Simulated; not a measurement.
# Vibrations at Be_Zn in ZnO (P6_3mc)

Aim: the vibrational modes that Be_Zn brings to ZnO (P6_3mc) at charge 0. Model: a cell of 72 host atoms with 1 Zn taken out and 1 Be put in, relaxed beforehand.

Main program and level: unnamed code; plane-wave PAW DFT, PBE; finite-displacement force constants among the atoms nearest to a defect, the others at rest; PAW set soft_1.

## 1. Starting point

The cell holds 72 atoms: 35 Zn, 36 O and 1 Be. Its edges and angles: a = 9.840 Å, b = 9.840 Å, c = 10.588 Å, α = 90.0°, β = 90.0°, γ = 120.0°. It derives from ZnO (space group P6_3mc). Nearest the centre at fractional (0.444, 0.556, 0.001): Be34 at 0.01 Å, O35 at 1.72 Å, O48 at 1.73 Å, O16 at 1.73 Å, O40 at 1.73 Å, Zn41 at 3.16 Å, Zn9 at 3.16 Å, Zn33 at 3.16 Å.

The cell's shortest repeat is 9.8 Å.

## 2. Vibrational modes, charge 0

Displacing only the atoms next to the defect is far cheaper than the whole cell and serves for modes that stay there; each atom costs up to six self-consistent solves.

The 5 atoms nearest to the defect's light atom are displaced in turn, the others stay at rest.

File phon.q0/input.yaml:

```yaml
crystal:
  lattice:
    - [9.83988876, 0.0, 0.0]
    - [-4.91994438, 8.52159363, 0.0]
    - [0.0, 0.0, 10.58793678]
  atoms:
    - { symbol: Zn, position: [0.22234323289, 0.11133405505, 0.2511494801] }
    - { symbol: Zn, position: [0.11689571961, 0.22777853565, -8.052141e-05] }
    - { symbol: O, position: [0.11139666622, 0.22228724833, 0.18907204607] }
[... 3 atom lines left out ...]
    - { symbol: O, position: [0.11247740652, 0.22562759152, 0.69170891878] }
    - { symbol: O, position: [0.22229157478, 0.11124169399, 0.93888891717] }
    - { symbol: Zn, position: [0.22774072073, 0.4471331916, 0.2432023591] }
    - { symbol: Zn, position: [0.11688906008, 0.5556483773, -6.819142e-05] }
    - { symbol: O, position: [0.11140444184, 0.55564141864, 0.18907647938] }
[... 1 atom line left out ...]
    - { symbol: Zn, position: [0.22766910611, 0.44709308328, 0.7579273981] }
[... 1 atom line left out ...]
    - { symbol: O, position: [0.11248535027, 0.55336984164, 0.69171038395] }
    - { symbol: O, position: [0.25139026642, 0.45895956759, 0.9491081337] }
    - { symbol: Zn, position: [0.22234256825, 0.77754185366, 0.25114888572] }
[... 6 atom lines left out ...]
    - { symbol: O, position: [0.22228566225, 0.77757326274, 0.93888604107] }
[... 1 atom line left out ...]
    - { symbol: Zn, position: [0.44422381097, 0.22778361418, -7.350031e-05] }
    - { symbol: O, position: [0.44424324844, 0.22228784489, 0.18907965751] }
[... 3 atom lines left out ...]
    - { symbol: O, position: [0.4464936103, 0.22562301831, 0.69170677035] }
[... 1 atom line left out ...]
    - { symbol: Zn, position: [0.55276467801, 0.44712603297, 0.24322740457] }
    - { symbol: Be, position: [0.44443710423, 0.55550801319, 0.00204417631] }
    - { symbol: O, position: [0.44442327777, 0.55547537205, 0.16325499332] }
[... 1 atom line left out ...]
    - { symbol: Zn, position: [0.55277303053, 0.44708637814, 0.75792097952] }
[... 1 atom line left out ...]
    - { symbol: O, position: [0.44439849033, 0.55544987166, 0.68672832573] }
    - { symbol: O, position: [0.54092689058, 0.4589470488, 0.9491033074] }
    - { symbol: Zn, position: [0.55276597575, 0.77216324741, 0.24322544997] }
    - { symbol: Zn, position: [0.44420188401, 0.88298915727, -6.338085e-05] }
    - { symbol: O, position: [0.4442424313, 0.88847514003, 0.18908696174] }
[... 1 atom line left out ...]
    - { symbol: Zn, position: [0.55276854402, 0.77218064017, 0.75791856147] }
[... 1 atom line left out ...]
    - { symbol: O, position: [0.44649888726, 0.8873826259, 0.6917046797] }
    - { symbol: O, position: [0.54094827854, 0.7485437717, 0.94910956472] }
[... 9 atom lines left out ...]
    - { symbol: Zn, position: [0.77211293698, 0.55564409618, -6.867536e-05] }
    - { symbol: O, position: [0.77759997012, 0.55563801693, 0.18907524681] }
[... 3 atom lines left out ...]
    - { symbol: O, position: [0.77424208936, 0.55337098563, 0.69171378455] }
[... 1 atom line left out ...]
    - { symbol: Zn, position: [0.88857212701, 0.77753928247, 0.25115390047] }
    - { symbol: Zn, position: [0.7721434286, 0.88298862171, -6.475683e-05] }
    - { symbol: O, position: [0.77760030676, 0.88847197633, 0.18908305369] }
[... 3 atom lines left out ...]
    - { symbol: O, position: [0.77423863221, 0.88737699694, 0.69170905688] }
    - { symbol: O, position: [0.88864017845, 0.77757179464, 0.93888938789] }
  host:
    repeats: [3, 3, 2]
    atoms:
      - { symbol: Zn, position: [0.66666667, 0.33333333, 0.50145862] }
      - { symbol: Zn, position: [0.33333333, 0.66666667, 0.00145862] }
      - { symbol: O, position: [0.33333333, 0.66666667, 0.38054138] }
      - { symbol: O, position: [0.66666667, 0.33333333, 0.88054138] }
basis:
  ecutwfc: 420
  xc_grid: 2
hamiltonian:
  xc: pbe
  pseudopotentials: { kind: paw, paw: { folder: soft_1 } }
kpoints:
  mp_grid: { grid: [1, 1, 1] }
scf:
  occupations: { method: fermi_dirac, width: 0.01 }
  max_iter: 80
output: {}
checkpoint:
  read: "../q0.relax_smeared.run"
  write: "../phon.q0.run"
  compress: false
  write_wavefunctions: false
  write_every: 100000
phonons:
  supercell: [1, 1, 1]
  displaced_sites: [15, 33, 34, 39, 47]
```

Launch:

```sh
> dft run input.yaml --threads 4 --pin off --max-ram 7536MiB --backend cpu --events-out ev --progress --plain --runs-dir out
```

Numbers of over 12 decimals in the logs are rounded to 6 here.

The log of the run:

```text
[... repeated set-up lines and file paths are left out, and long positions are rounded to six places ...]
Warning: at least one further symmetry operation maps every atom of the structure, as the run holds it, onto an atom to within 3.50e-5 (fractional), and is not used: no operation is sought that the atoms, as the run holds them, miss by more than 2.00e-5, [...]
Engine: dft, aarch64-unknown-linux-gnu
Pseudopotentials: kind: paw
Pseudopotential: Zn, paw, valence charge 12, recommended cutoff 420 eV (normal), soft_1/Zn.paw
Pseudopotential: O, paw, valence charge 6, recommended cutoff 420 eV (normal), soft_1/O.paw
Pseudopotential: Be, paw, valence charge 2, recommended cutoff 420 eV (normal), soft_1/Be.paw
Functional definition: PBE
  parameter kappa = 0.804
  parameter beta = 0.066725
  exchange = pbe_x(kappa = kappa, mu = beta*pi^2/3)
  correlation = pbe_c(beta = beta)
Crystal: 72 atoms, lattice volume = 887.815 Å³
Basis set: ecut = 420 eV, 17399 PW (Γ), exchange–correlation on 144×144×144 points (8 copies of the dense FFT grid, shifted against one another)
Bands: 391, of which v1, the nominal top of the filled ones, is band 319 counted from 1 (318 counted from 0)
Symmetry: 1 space group operations
k-points: 1
Non-local potential: Zn, projectors of the file, l = 0: 2, l = 1: 2, l = 2: 3, l = 3: 1
Non-local potential: O, projectors of the file, l = 0: 2, l = 1: 2, l = 2: 1
Non-local potential: Be, projectors of the file, l = 0: 2, l = 1: 2, l = 2: 1
PAW form: soft (Blöchl's): semilocal exchange-correlation on the pseudo side does not see the compensation charge
PAW one-centre angular grid: Zn, 590 points (default); XC on 64 Gauss nodes
PAW one-centre angular grid: O, 110 points (default); XC on 64 Gauss nodes
PAW one-centre angular grid: Be, 110 points (default); XC on 64 Gauss nodes
Initial density: read from a saved state, or passed on in memory by an earlier SCF of this step, an earlier step, the calling program or the single point that the run made first
Initial wavefunctions: those read from a saved state, or passed on in memory by an earlier step or the calling program
Functional: x = pbe(κ = 0.804, μ = 0.219515), c = pbe(β = 0.066725)
iter 1 solved again at ethr=2.74e-12 eV; its pass at ethr=3.10e-3 eV (dr2=1.75e-8 eV) is discarded
SCF iter   1: F=—  HF=-136700.206170 eV  |F-HF|=—  |Δ(HF+E_count)|=         —  Δρ=1.65e-6  dr2=1.75e-8  ethr=2.74e-12  ⟨swp⟩=1.0  Hψ=1086  notcnv=0
preconditioner: auto → Resta (q_TF=auto, 2.582 Å⁻¹)  ε∞=7.5  [insulator: Δε(μ)=0.765 eV  Ē_g=12.312 eV  σ=0.010 eV  W_gap=1.00  n_scr=242 (ndim 8)  ℏωp=31.5 eV  f_vac=0.044  D(μ)=0.00/eV (n_scr^D=0)  ε∞_Penn≈7.5]
SCF iter   2: F=—  HF=-136700.206170 eV  |F-HF|=—  |Δ(HF+E_count)|=   3.70e-9  Δρ=9.60e-7  dr2=8.44e-9  ethr=2.74e-12  ⟨swp⟩=1.0  Hψ=391  notcnv=0
SCF iter   3: F=—  HF=-136700.206170 eV  |F-HF|=—  |Δ(HF+E_count)|=   2.53e-9  Δρ=5.03e-7  dr2=2.31e-9  ethr=1.32e-12  ⟨swp⟩=3.0  Hψ=697  notcnv=0
SCF iter   4: F=—  HF=-136700.206170 eV  |F-HF|=—  |Δ(HF+E_count)|=  4.07e-10  Δρ=1.80e-7  dr2=2.95e-10  ethr=1.00e-12  ⟨swp⟩=2.0  Hψ=627  notcnv=0
SCF iter   5: F=—  HF=-136700.206170 eV  |F-HF|=—  |Δ(HF+E_count)|=  1.16e-10  Δρ=1.29e-7  dr2=1.07e-10  ethr=1.00e-12  ⟨swp⟩=1.0  Hψ=391  notcnv=0
SCF iter   6: F=-136700.206170 eV  HF=-136700.206170 eV  |F-HF|=1.75e-10  |Δ(HF+E_count)|=  1.16e-10  Δρ=2.06e-8  dr2=3.45e-12  ethr=1.00e-12  ⟨swp⟩=4.0  Hψ=1225  notcnv=0
SCF 1 converged in 6 iterations: F = -136700.206170 eV  dr2 = 3.45e-12
[...]
SCF 2 converged in 10 iterations: F = -136700.206119 eV  dr2 = 3.90e-12
[...]
SCF 3 converged in 10 iterations: F = -136700.206158 eV  dr2 = 5.56e-14
[...]
SCF 4 converged in 10 iterations: F = -136700.206130 eV  dr2 = 3.07e-12
[...]
SCF 5 converged in 10 iterations: F = -136700.206148 eV  dr2 = 4.99e-14
[...]
SCF 6 converged in 10 iterations: F = -136700.206142 eV  dr2 = 2.74e-12
[...]
SCF 7 converged in 10 iterations: F = -136700.206134 eV  dr2 = 4.41e-14
[...]
SCF 8 converged in 10 iterations: F = -136700.206139 eV  dr2 = 2.77e-12
[...]
SCF 9 converged in 10 iterations: F = -136700.206136 eV  dr2 = 5.18e-14
[...]
SCF 10 converged in 10 iterations: F = -136700.206139 eV  dr2 = 2.78e-12
[...]
SCF 11 converged in 10 iterations: F = -136700.206136 eV  dr2 = 5.27e-14
[...]
SCF 12 converged in 10 iterations: F = -136700.206144 eV  dr2 = 1.42e-12
[...]
SCF 13 converged in 10 iterations: F = -136700.206123 eV  dr2 = 6.34e-14
[...]
SCF 14 converged in 10 iterations: F = -136700.206141 eV  dr2 = 4.22e-12
[...]
SCF 27 converged in 10 iterations: F = -136700.206139 eV  dr2 = 4.33e-14
[...]
SCF 28 converged in 10 iterations: F = -136700.206154 eV  dr2 = 1.07e-12
[...]
SCF 29 converged in 10 iterations: F = -136700.206122 eV  dr2 = 5.17e-14
[...]
SCF 30 converged in 10 iterations: F = -136700.206142 eV  dr2 = 2.76e-12
[...]
SCF 31 converged in 10 iterations: F = -136700.206134 eV  dr2 = 4.31e-14
SCF converged after 6 iterations
Free energy (F): -136700.206170 eV
Harris-Foulkes:  -136700.206170 eV  (|F-HF|=1.75e-10)
Internal energy: -136700.206170 eV  (E = F + TS)
E sigma→0 (E₀):  -136700.206170 eV
Fermi energy:    6.914407 eV
--- Per-component energies (eV) ---
  E_band       = 791.690494
  E_kinetic    = 11171.673053
  E_local      = -79457.825518  (includes V_loc(G=0)·N_el)
  E_nonlocal   = 30786.223017
  E_hartree    = 29870.005331
  E_xc         = -5297.878878
  E_vxc        = -5036.643393  (∫ρ·V_xc dr)
  E_paw        = -72432.608081  (= ΣΔE_a)
  E_vpaw       = -16411.765225  (= ΣTr[D̂ρ^β])
  E_aug_tail   = 0.017908  (compensation charges beyond the density's cutoff)
  E_ewald      = -51339.813003
  E_smearing   = -0.000000  (= −TS)
  E_closure    = -0.000000  (closes the sum)
  Σ components = -136700.206170   (vs F -136700.206170, Δ=0.00e0)
--- Forces (eV/Å), atoms counted from 1 ---
  atom   1  Zn    -0.00016047    -0.00031778    -0.00215452
  atom   2  Zn    -0.00054727     0.00566402     0.00107827
  [... 6 atoms left out ...]
  atom   9  Zn     0.00418895     0.00221453    -0.00345009
  [... 3 atoms left out ...]
  atom  13  Zn     0.00426498     0.00217127     0.00123025
  [... 2 atoms left out ...]
  atom  16  O     -0.00786645    -0.00359380     0.00151165
  [... 16 atoms left out ...]
  atom  33  Zn    -0.00488275     0.00274096    -0.00443497
  atom  34  Be    -0.00018512    -0.00145782    -0.00768216
  atom  35  O      0.00042337     0.00048139     0.00424462
  [... 4 atoms left out ...]
  atom  40  O      0.00739972    -0.00262520     0.00155729
  atom  41  Zn     0.00004427    -0.00566689    -0.00417228
  [... 3 atoms left out ...]
  atom  45  Zn    -0.00005482    -0.00399391     0.00166483
  [... 2 atoms left out ...]
  atom  48  O      0.00027232     0.00628280     0.00161309
  [... 24 atoms left out ...]
  max |Σ_I F_I| component: 5.53e-5 eV/Å
--- Band table (eV) ---
  k-point 0: bands = ["-11.2016", "-10.8912", "-10.8584", "-10.7876", [... 383 left out ...] "15.3768", "15.3768", "15.6509", "15.6512"]
--- Phonons: 30 displaced members + reference (amplitude 0.0025 Å, Σ member SCF iterations 300) ---
  symmetry images taken by strict's conditions (phonons.symmetry_images: auto; settled by no image being taken that strict refuses)
  force constants formed among 5 of 72 sites (O 15, Be 33, O 34, O 39, O 47); the other 67 at rest. The modes move the named sites alone.
  the frequencies, the zero-point energy and the sums are of the block with the acoustic sum rule laid on its rows. Row sums over every site: 1.7e-3 eV/Å² at the most
  transpose residual: 5.2e-5 eV/Å²
  largest component of a force at the reference: 7.9e-3 eV/Å on a named site, 6.9e-3 eV/Å on a site at rest
  frequencies among the named sites at Γ of the cell (cm⁻¹): 314.41 314.43 319.77 367.00 375.25 375.27 426.39 426.43 434.59 434.64 447.40 522.32 566.16 566.25 598.14
  unstable modes among the named sites: 0
  frequencies as built, with no sum rule (cm⁻¹): 314.41 314.43 319.75 367.00 375.25 375.28 426.39 426.43 434.59 434.64 447.39 522.32 566.17 566.25 598.10
  zero-point energy: 0.402233 eV/cell   skipped modes (ω ≤ 0): 0
  not written: the harmonic force-constant file, the file of eigenvectors (these modes' are written with the force constants), the density of states and the dispersion, which are of every site
```

Elapsed: 4.7 min, on 4 threads of Arm Neoverse V2, shared host; peak memory 1.4 GiB.

In the SCF lines HF is the Harris–Foulkes energy and dr2 the Hartree energy of the density residual, in eV; the loop may stop once dr2 is under the threshold and the program's other checks hold. Hψ counts applications of the Hamiltonian.

Frequencies (cm⁻¹): 314, 314, 320, 367, 375, 375, 426, 426, 435, 435, 447, 522, 566, 566, 598.

The highest modes, neighbours within 0.3 cm⁻¹ together, with the atoms that hold the largest share of the mass-weighted motion:

| mode (cm⁻¹) | modes | mostly on | share |
| --- | --- | --- | --- |
| 598 | 1 | Be34 | 0.80 |
| 566 | 2 | Be34 | 0.75 |
| 522 | 1 | 4 O atoms | 0.99 |
| 447 | 1 | 4 O atoms | 0.98 |
| 435 | 2 | 4 O atoms | 0.94 |
| 426 | 2 | 3 O atoms | 0.94 |
| 375 | 2 | 4 O atoms | 1.00 |
| 367 | 1 | 3 O atoms | 1.00 |

Displacements in the mode at 598 cm⁻¹, the longest set to 1:

| atom | x | y | z |
| --- | --- | --- | --- |
| Be34 | 0.00 | 0.00 | -1.00 |
| O35 | 0.00 | 0.00 | 0.22 |
| O16 | -0.06 | -0.04 | 0.16 |
| O40 | 0.06 | -0.04 | 0.16 |
| O48 | 0.00 | 0.07 | 0.16 |

The same force constants with one atom's mass changed (harmonic; one of equivalent atoms and modes; a selection: the three modes with most weight on each atom were tried, and rows pass where the shift fits the atom's share).

| atom | mass (u) | new mass (u) | mode (cm⁻¹) | with the new mass (cm⁻¹) | old over new |
| --- | --- | --- | --- | --- | --- |
| O35 | 15.999 | 17.999 | 435 | 428 | 1.015 |
| O48 | 15.999 | 17.999 | 426 | 418 | 1.020 |
| O35 | 15.999 | 17.999 | 375 | 366 | 1.026 |
| O48 | 15.999 | 17.999 | 367 | 359 | 1.023 |
| O48 | 15.999 | 17.999 | 314 | 307 | 1.023 |

## 3. Summary of results

```json
{
 "atoms displaced": "5",
 "highest modes": "598, 566 (2 modes), 522, 447 cm⁻¹",
 "highest mode lies on": "Be34, share 0.80"
}
```

In words: The highest mode among the displaced atoms lies at 598 cm⁻¹, with a share of 0.80 on Be34. More than 3 % above the host's highest zone-centre mode (518 cm⁻¹, from a linear-response run of the host's unit cell, which may be at another functional or a lower cutoff, so it is good to some per cent) lie 598 cm⁻¹ (Be34), 566 cm⁻¹ (2 modes, Be34). A mode above the host's spectrum can't spread into the crystal, and holding atoms can only lower the highest mode, so that one is local unless the host has higher modes off the zone centre. In the relaxed cell the nearest neighbours of Be34 are O35 at 1.71 Å, O48 at 1.74 Å and O16 at 1.74 Å. Limits: harmonic modes at zero temperature, the far atoms held, one cell of 72 atoms sampled at the zone centre, and PBE's own bond lengths, which move frequencies by a few per cent.

[Logs are printed without paths, hosts, clocks, repeated set-up lines and the standing remarks that a program may print on its own settings, such as how far it seeks lower states.]

[Hosts, paths, dates, database ids (printed as entryN), source tags and the programs' standing remarks are cut or masked in the printed files.]

[For some hosts the program warned that the k-mesh of the response run may be too coarse for force constants and the static dielectric constant; such warnings are not shown here.]
